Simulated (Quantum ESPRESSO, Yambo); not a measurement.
# Excitons of SnSeS (1T monolayer (Janus)): kernels and approximations, part 3 of 4

Wanted: excitons and ε₂ of SnSeS (1T monolayer (Janus)), with cost.

Quantum ESPRESSO 7.5 and Yambo 5.3.0; PBE and many-body steps on it, plane waves. Known limits of the many-body steps: not at the basis limit; exchange with frozen shells missing; no spin-orbit coupling; bindings not settled in the k mesh.

So far. Step 10 (Finite momentum (q 3)): The lowest state lies at 1.411 eV.

## 12. Window without empty bands

Level of this step: Bethe-Salpeter equation on PBE with a scissors shift, plane waves, norm-conserving pseudopotentials (Yambo).

File bse9.in:

```
optics
bss
bse
em1s
dipoles
rim_cut
rim_w
RandQpts= 3000000
RandGvec= 100 RL
CUTGeo= "slab z"
RandGvecW= 9 RL
Chimod= "HARTREE"
BSKmod= "SEX"
BSEmod= "resonant"
BSSmod= "d"
BSENGexx= 30 Ry
BSENGBlk= 6 Ry
% BSEQptR
 1 | 1 |
%
% BSEBands
 17 | 18 |
%
% BEnRange
 0 | 6 | eV
%
% BDmRange
 0.1 | 0.1 | eV
%
BEnSteps= 121
% BLongDir
 1 | 0 | 0 |
%
% BndsRnXs
 1 | 58 |
%
NGsBlkXs= 6 Ry
% LongDrXs
 1 | 1 | 0 |
%
% KfnQP_E
 1.373 | 1.0 | 1.0 |
%
WRbsWF
```

Started as:

```console
$ OMP_NUM_THREADS=1 mpirun -n 4 yambo -F bse9.in -J bse9,bse2_W -C bse9 > bse9.log
```

What it wrote:

```text
 Yambo, version 5.3.0

 [02] CORE Variables Setup
 =========================

  [... cell, symmetries and grids as in the set-up ...]

  [02.05] Energies & Occupations
  ==============================

  [X] === General ===
  [X] Electronic Temperature                        :  0.000000  0.000000 [eV K]
  [X] Bosonic    Temperature                        :  0.000000  0.000000 [eV K]
  [X] Finite Temperature mode                       : no
  [X] El. density                                   :  0.19299E+24 [cm-3]
  [X] Fermi Level                                   : -0.832841 [eV]

  [X] === Gaps and Widths ===
  [X] Conduction Band Min                           :  0.955861 [eV]
  [X] Valence Band Max                              :  0.000000 [eV]
  [X] Filled Bands                                  :  18
  [X] Empty Bands                                   :   19  105
  [X] Direct Gap                                    :  1.353899 [eV]
  [X] Direct Gap localized at k                     :   4
  [X] Indirect Gap                                  :  0.955861 [eV]
  [X] Indirect Gap between kpts                     :   1   4
  [X] Last valence band width                       :  0.768594 [eV]
  [X] 1st conduction band width                     :  1.298304 [eV]

 [03] Transferred momenta grid and indexing
 ==========================================

 IBZ Q-points                                      :   7
 BZ  Q-points                                      :   36

 K/Q-points units:
 rlu = crystal or reduced units; cc = cartesian coordinates; iku = interal k-units

 Q [1]          [rlu]:  0.000000  0.000000  0.000000
 Q [2]          [rlu]:  0.47490E-17  0.16667       0.0000
 Q [3]          [rlu]:  0.94980E-17  0.33333       0.0000
[...]
[K+QP] Fermi Level                                :  0.000000 [eV]

  [K+QP] === Gaps and Widths ===
  [K+QP] Conduction Band Min                        :  0.955861 [eV]
  [K+QP] Valence Band Max                           :  0.000000 [eV]
  [K+QP] Filled Bands                               :  18
  [K+QP] Empty Bands                                :   19  105
  [K+QP] Direct Gap                                 :  1.353899 [eV]
  [K+QP] Direct Gap localized at k                  :   4
  [K+QP] Indirect Gap                               :  0.955861 [eV]
  [K+QP] Indirect Gap between kpts                  :   1   4
  [K+QP] Last valence band width                    :  0.768594 [eV]
  [K+QP] 1st conduction band width                  :  1.298304 [eV]

  [coarse-grid] Minimum Bare Gap        [ev]:  0.955861
  [coarse-grid] Minimum Gap Correction  [ev]:  0.000000

  Eqp @ K [1]
  -46.60644 -46.60644 -46.57078 -46.57078 -46.55861 -21.12854 -21.12854 -21.09832
  -21.08218 -21.08218 -13.43826 -11.97404  -5.35253  -1.04884  -0.88416  -0.88416
  -0.529753E-8   0.00000      1.63588      3.27578      4.78963      4.78963      5.74752      6.14452
[...]
Eqp @ K [2]
[...]
Eqp @ K [3]
[...]
Eqp @ K [4]
[...]
Eqp @ K [5]
[...]
Eqp @ K [6]
[...]
Eqp @ K [7]
[...]
8.98275   9.01177  10.04762  10.22105  10.52964  10.54605  10.65221  11.77266
   11.84359  12.13575  12.45001  12.48614  12.62002  14.72779  14.84268  15.27702

 [07] Dipoles
 ============

  [07.01] Setup: observables and procedures
  =========================================

  [WARNING] [r,Vnl^pseudo] included in position and velocity dipoles.

  [WARNING] In case H contains other non local terms, these are neglected

 [08] Static Dielectric Matrix
 =============================

 [RD./bse2_W//ndb.em1s_fragment_2]-----------------------------------------------
  X energy range                                   :  0.000000  0.000000 eV

[ERROR] STOP signal received while in[09.01.01] Transition pre-analysis @q1
[ERROR] The whole BSE has zero dimension !
```

Hardware: 4 MPI ranks of Arm Neoverse V1, shared host.

The run stopped with an error.

The program's words: [ERROR] STOP signal received while in[09.01.01] Transition pre-analysis @q1 [ERROR] The whole BSE has zero dimension !

The fault put into this input: window without empty bands.

## 13. Empty states on the mesh, 9×9×1 mesh, 40 bands

This step: Quantum ESPRESSO 7.5; DFT, PBE, plane waves, norm-conserving pseudopotentials.

File pw.in:

```
&control
  calculation = 'nscf'
  prefix = 'x'
  outdir = 'o'
  pseudo_dir = 'pseudo'
/
&system
  ibrav = 0
  nat = 3
  ntyp = 3
  ecutwfc = 78.0
  nbnd = 40
  force_symmorphic = .true.
/
&electrons
  conv_thr = 1e-9
  electron_maxstep = 80
  diago_full_acc = .true.
  diago_thr_init = 5e-6
/
ATOMIC_SPECIES
  Sn 118.71 Sn.upf
  S 32.06 S.upf
  Se 78.971 Se.upf
CELL_PARAMETERS angstrom
  3.7894679122 -0.0000000001 0.0000000000
  -1.8947339561 3.2817754788 0.0000000000
  0.0000000000 0.0000000000 15.0000000000
ATOMIC_POSITIONS crystal
  Sn 0.0000000000 0.0000000000 0.5034423739
  S 0.3333333333 0.6666666667 0.6008067971
  Se 0.6666666667 0.3333333333 0.3957508290
K_POINTS automatic
  9 9 1 0 0 0
```

Started as:

```console
$ OMP_NUM_THREADS=1 mpirun -n 4 pw.x -nk 4 -in pw.in > pw.out
```

What it wrote:

```text
[banner, memory and clock lines left out]
Program PWSCF v.7.5 starts

     Atomic positions and unit cell read from directory:
     o/x.save/

     Message from routine setup:
     using ibrav=0 with symmetry is DISCOURAGED, use correct ibrav instead

     G-vector sticks info

     bravais-lattice index     =            0
     lattice parameter (alat)  =       7.1611  a.u.
     unit-cell volume          =    1258.8528 (a.u.)^3
     number of atoms/cell      =            3
     number of atomic types    =            3
     number of electrons       =        36.00
[...]
-0.8328  -0.8328   0.8030   2.4429   3.9568   3.9568   4.9147   5.3117
[...]
k = 0.0000 0.1283 0.0000 ( 14609 PWs)   bands (ev):

[...]
k = 0.0000 0.2566 0.0000 ( 14599 PWs)   bands (ev):

[...]
6.4922   7.5975   8.0604   8.4668   8.9733   9.8623  10.8009  11.0802
    11.6916  12.3827  12.5880  13.3017  13.8307  14.0588  14.8810  15.0719

          k = 0.0000 0.3849 0.0000 ( 14642 PWs)   bands (ev):

     [... further k-points ...]

     highest occupied, lowest unoccupied level (ev):    -0.8328    0.1818

     XML data file, pseudopotentials, collected wavefunctions
```

The job ended after 17 s (4 MPI ranks; peak memory 0.54 GiB; 65 s of CPU time).

Numbers from this step:

- gap: 1.015 eV
- k of the valence top: 0, 0, 0
- k of the conduction bottom: 0, 0.4444, 0
- least direct gap: 1.399 eV
- k points computed: 12
- lowest point of the top converged band, above the valence top: 14.96 eV

On this mesh the gap is 1.015 eV.

## 14. Conversion and set-up

This step: Yambo 5.3.0; conversion and set-up on PBE, plane waves, norm-conserving pseudopotentials.

Started as:

```console
$ (cd o/x.save; p2y > p2y.log; mv SAVE ../..); yambo > setup.log
```

What it wrote:

```text
 Yambo, version 5.3.0

 [02] CORE Variables Setup
 =========================

  [02.01] Unit cells
  ==================

  Cell kind             :  HCP
  Atoms in the cell     :  Sn  S  Se
  number of Sn atoms    :  1
  number of S  atoms    :  1
  number of Se atoms    :  1

  List of atomic masses
  Mass of Sn    :  118.7100
  Mass of S     :  32.06000
  Mass of Se    :  78.97100

  List of atomic coordinates    : [cc]
  Sn1       :   0.00000   0.00000  14.27052  order 1
  S1       : -0.35805E-09   4.1344       17.030      order 2
[...]
K/Q-points units:
 rlu = crystal or reduced units; cc = cartesian coordinates; iku = interal k-units

 Q [ 1]         [rlu]:  0.000000  0.000000  0.000000
 Q [ 2]         [rlu]:  0.31660E-17  0.11111       0.0000
 Q [ 3]         [rlu]:  0.63320E-17  0.22222       0.0000
[...]
Q [ 8]         [rlu]:  0.111111  0.333333  0.000000
 Q [ 9]         [rlu]:  0.111111  0.444444  0.000000
 Q [10]         [rlu]:  0.222222  0.222222  0.000000
 Q [11]         [rlu]:  0.222222  0.333333  0.000000
 Q [12]         [rlu]:  0.333333  0.333333  0.000000

  [03.01] X indexes
  =================

   [03.01.01] Sigma indexes
   ========================

 [06] Game Over & Game summary
```

## 15. k mesh (9×9×1)

This step: Bethe-Salpeter equation on PBE with a scissors shift, plane waves, norm-conserving pseudopotentials.

File bse10.in:

```
optics
bss
bse
em1s
dipoles
rim_cut
rim_w
RandQpts= 3000000
RandGvec= 100 RL
CUTGeo= "slab z"
RandGvecW= 9 RL
Chimod= "HARTREE"
BSKmod= "SEX"
BSEmod= "resonant"
BSSmod= "d"
BSENGexx= 30 Ry
BSENGBlk= 4 Ry
% BSEQptR
 1 | 1 |
%
% BSEBands
 14 | 20 |
%
% BEnRange
 0 | 7 | eV
%
% BDmRange
 0.1 | 0.1 | eV
%
BEnSteps= 141
% BLongDir
 1 | 0 | 0 |
%
% BndsRnXs
 1 | 40 |
%
NGsBlkXs= 4 Ry
% LongDrXs
 1 | 1 | 0 |
%
% KfnQP_E
 1.373 | 1.0 | 1.0 |
%
WRbsWF
```

Started as:

```console
$ OMP_NUM_THREADS=1 mpirun -n 4 yambo -F bse10.in -J bse10 -C bse10 > bse10.log
```

What it wrote:

```text
 Yambo, version 5.3.0

 [02] CORE Variables Setup
 =========================

  [... cell, symmetries and grids as in the set-up ...]

  [02.05] Energies & Occupations
  ==============================

  [X] === General ===
  [X] Electronic Temperature                        :  0.000000  0.000000 [eV K]
  [X] Bosonic    Temperature                        :  0.000000  0.000000 [eV K]
  [X] Finite Temperature mode                       : no
  [X] El. density                                   :  0.19299E+24 [cm-3]
[...]
< -Wc [G = 5,G`=0] >-0.104015E-4  0.00000 * < -Wc [G = 6,G`=0] > 0.786764E-4  0.00000
     < -Wc [G = 7,G`=0] > 0.786853E-4  0.00000 * < -Wc [G = 8,G`=0] >-0.100771E-4  0.00000
     < -Wc [G = 9,G`=0] >-0.100778E-4  0.00000

    [09.01.05.04] Screened interaction header I/O
    =============================================

    [09.01.05.05] Main kernel loop
    ==============================

    [09.01.05.06] Wave-Function Phases
    ==================================

    [BSE] WF phases found       :  85.91270 [o/o]

   [09.01.06] BSE solver(s) @q1
   ============================

   [09.01.07] Diago Solver @q1
   ===========================

 [12] Game Over & Game summary
```

This step gave:

| Property | Result |
| --- | --- |
| transitions in the window | 810 |
| direct gap of the transition levels | 2.772 eV |
| lowest state | 1.848 eV |
| first strong exciton (over a fiftieth of the strongest listed) | 1.874 eV |
| binding of the lowest state below the direct gap | 0.9235 eV |

The lowest state lies at 1.848 eV, 0.923 eV under the direct gap.

The window of bands is narrower than in the first exciton run, so this row is not like for like with it.

## 16. Empty states on the mesh, 12×12×1 mesh, 40 bands

This step: Quantum ESPRESSO 7.5; DFT, PBE, plane waves, norm-conserving pseudopotentials.

pw.in, as its differences from that of step 13:

```diff
@@ -33,2 +33,2 @@
 K_POINTS automatic
-  9 9 1 0 0 0
+  12 12 1 0 0 0
```

Started as:

```console
$ OMP_NUM_THREADS=1 mpirun -n 4 pw.x -nk 4 -in pw.in > pw.out
```

What it wrote:

```text
[banner, memory and clock lines left out]
Program PWSCF v.7.5 starts

     Atomic positions and unit cell read from directory:
     o/x.save/

     Message from routine setup:
     using ibrav=0 with symmetry is DISCOURAGED, use correct ibrav instead

     G-vector sticks info

     bravais-lattice index     =            0
     lattice parameter (alat)  =       7.1611  a.u.
     unit-cell volume          =    1258.8528 (a.u.)^3
     number of atoms/cell      =            3
     number of atomic types    =            3
     number of electrons       =        36.00
[...]
-0.8328  -0.8328   0.8030   2.4429   3.9568   3.9568   4.9147   5.3117
[...]
k = 0.0000 0.0962 0.0000 ( 14581 PWs)   bands (ev):

[...]
k = 0.0000 0.1925 0.0000 ( 14623 PWs)   bands (ev):

[...]
6.7804   7.3343   8.0381   8.4719   8.6161   9.7286  10.5136  10.9862
    11.2814  12.5197  12.7215  13.2224  13.4502  14.2601  14.6076  14.9929

          k = 0.0000 0.2887 0.0000 ( 14603 PWs)   bands (ev):

     [... further k-points ...]

     highest occupied, lowest unoccupied level (ev):    -0.8328    0.1230

     XML data file, pseudopotentials, collected wavefunctions
```

Wall time 27 s (4 MPI ranks); peak memory 0.55 GiB.

Numbers from this step:

| Property | Result |
| --- | --- |
| gap | 0.9559 eV |
| k of the valence top | 0, 0, 0 |
| k of the conduction bottom | 0, -0.5, 0 |
| least direct gap | 1.354 eV |
| k points computed | 19 |
| lowest point of the top converged band, above the valence top | 14.95 eV |

On this mesh the gap is 0.956 eV.

## 17. Conversion and set-up

This step: Yambo 5.3.0; conversion and set-up on PBE, plane waves, norm-conserving pseudopotentials.

Started as:

```console
$ (cd o/x.save; p2y > p2y.log; mv SAVE ../..); yambo > setup.log
```

What it wrote:

```text
 Yambo, version 5.3.0

 [02] CORE Variables Setup
 =========================

  [02.01] Unit cells
  ==================

  Cell kind             :  HCP
  Atoms in the cell     :  Sn  S  Se
  number of Sn atoms    :  1
  number of S  atoms    :  1
  number of Se atoms    :  1

  List of atomic masses
  Mass of Sn    :  118.7100
  Mass of S     :  32.06000
  Mass of Se    :  78.97100

  List of atomic coordinates    : [cc]
  Sn1       :   0.00000   0.00000  14.27052  order 1
  S1       : -0.35805E-09   4.1344       17.030      order 2
[...]
rlu = crystal or reduced units; cc = cartesian coordinates; iku = interal k-units

 Q [ 1]         [rlu]:  0.000000  0.000000  0.000000
 Q [ 2]         [rlu]:  0.23745E-17  0.83333E-01   0.0000
 Q [ 3]         [rlu]:  0.47490E-17  0.16667       0.0000
[...]
Q [ 8]         [rlu]:  0.083333  0.083333  0.000000
 Q [ 9]         [rlu]:  0.083333  0.166667  0.000000
 Q [10]         [rlu]:  0.083333  0.250000  0.000000
     [... 7 further rows ...]
 Q [18]         [rlu]:  0.250000  0.333333  0.000000
 Q [19]         [rlu]:  0.333333  0.333333  0.000000

  [03.01] X indexes
  =================

   [03.01.01] Sigma indexes
   ========================

 [06] Game Over & Game summary
```

(Part 3 of 4 ends here.)

[Paths, hosts, dates, memory and timing lines, banners, echoed tables and standing remarks are left out of the program output.]

[Logs are printed without paths, hosts, clocks, repeated set-up lines and the standing remarks that a program may print on its own settings, such as how far it seeks lower states.]

[Runs of the session that timed out or met a known fault of the program may be left out.]

[Hosts, paths, dates, database ids (printed as entryN), source tags and the programs' standing remarks are cut or masked in the printed files.]
